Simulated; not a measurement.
Rows from a G0W0 calculation on GaSe (GaSe-type monolayer) (G0W0 on PBE, plane waves, PAW; 6×6×1 mesh, 1991 empty bands, screening to 165 eV), in eV. Spin-orbit coupling is left out.

```
row                      k  band   start       Σx  Σc at the solution      Vxc
  A  (0.000, 0.167, 0.000)    c1  -2.932  -10.725              -3.631  -14.798
  B                      Γ    c1  -4.001  -10.203              -3.344  -13.933
  C                      Γ    c2  -2.997   -8.798              -3.791  -13.001
  D                      Γ    v1  -5.898  -15.625               1.071  -13.584
  E  (0.000, 0.167, 0.000)    v1  -5.813  -15.991               1.075  -13.933
  F  (0.000, 0.167, 0.000)    c2  -2.536   -7.606              -3.806  -11.775
```

Q: Work out each quasiparticle level and how far it moved.

The quasiparticle equation reads E = start + Σx + Σc(E) − Vxc.

```csv
row,E (eV),shift (eV)
A,-2.489,+0.443
B,-3.615,+0.387
C,-2.585,+0.412
D,-6.869,−0.971
E,-6.796,−0.983
F,-2.173,+0.363
```

The gap over the computed points goes from 1.81 eV to 3.18 eV.

Limits: not at the basis limit; coarse mesh for a sheet; no spin-orbit coupling.

Wall times in the study that this comes from, which may hold more runs than are used here (GaSe, 4 atoms), all on 1 × NVIDIA H100 80GB HBM3 (shared by up to 6 runs) with 3 threads of AMD EPYC 7R13 (Zen 3), shared host:

| run | level | k-mesh | cutoff | empty bands | screening cutoff | frequencies | runs | wall time |
| --- | --- | --- | --- | --- | --- | --- | --- | --- |
| cell relaxation | PBE | 6×6×1 | 420 eV | – | – | – | 1 | 24 s |
| SCF and bands | PBE | 6×6×1 | 420 eV | – | – | – | 1 | 20 s |
| G0W0 | PBE | 3×3×1 to 9×9×1 | 420 eV | 178 to 1991 | 33 eV to 165 eV | contour deformation; plasmon pole | 8 | 22 s to 3 min each |
| SCF and bands | HSE06 | 6×6×1 | 420 eV | – | – | – | 1 | 38 s |
| SCF and bands | PBE, spin-orbit | 9×9×1 | 420 eV | – | – | – | 1 | 16 s |
| SCF and bands | r2SCAN | 9×9×1 | 500 eV | – | – | – | 1 | 22 s |
| G0W0 | HSE06 | 6×6×1 | 420 eV | 503 | 66 eV | contour deformation | 1 | 2 min |
| G0W0 (altered settings) | PBE | 6×6×1 | 420 eV | 442 | 66 eV | contour deformation | 1 | 36 s |
| SCF and optical response | PBE | 18×18×1 | 420 eV | – | – | – | 1 | 87 s |
| SCF and bands | PBE0 | 6×6×1 | 420 eV | – | – | – | 1 | 47 s |

[Paths, hosts, dates, memory and timing lines, banners, echoed tables and standing remarks are left out of the program output.]

[Logs are printed without paths, hosts, clocks, repeated set-up lines and the standing remarks that a program may print on its own settings, such as how far it seeks lower states.]

[Runs of the session that timed out or met a known fault of the program may be left out.]

[Cells called generated may have been cut or substituted from an entry of the Crystallography Open Database or the Materials Project.]

[Hosts, paths, dates, database ids (printed as entryN), source tags and the programs' standing remarks are cut or masked in the printed files.]
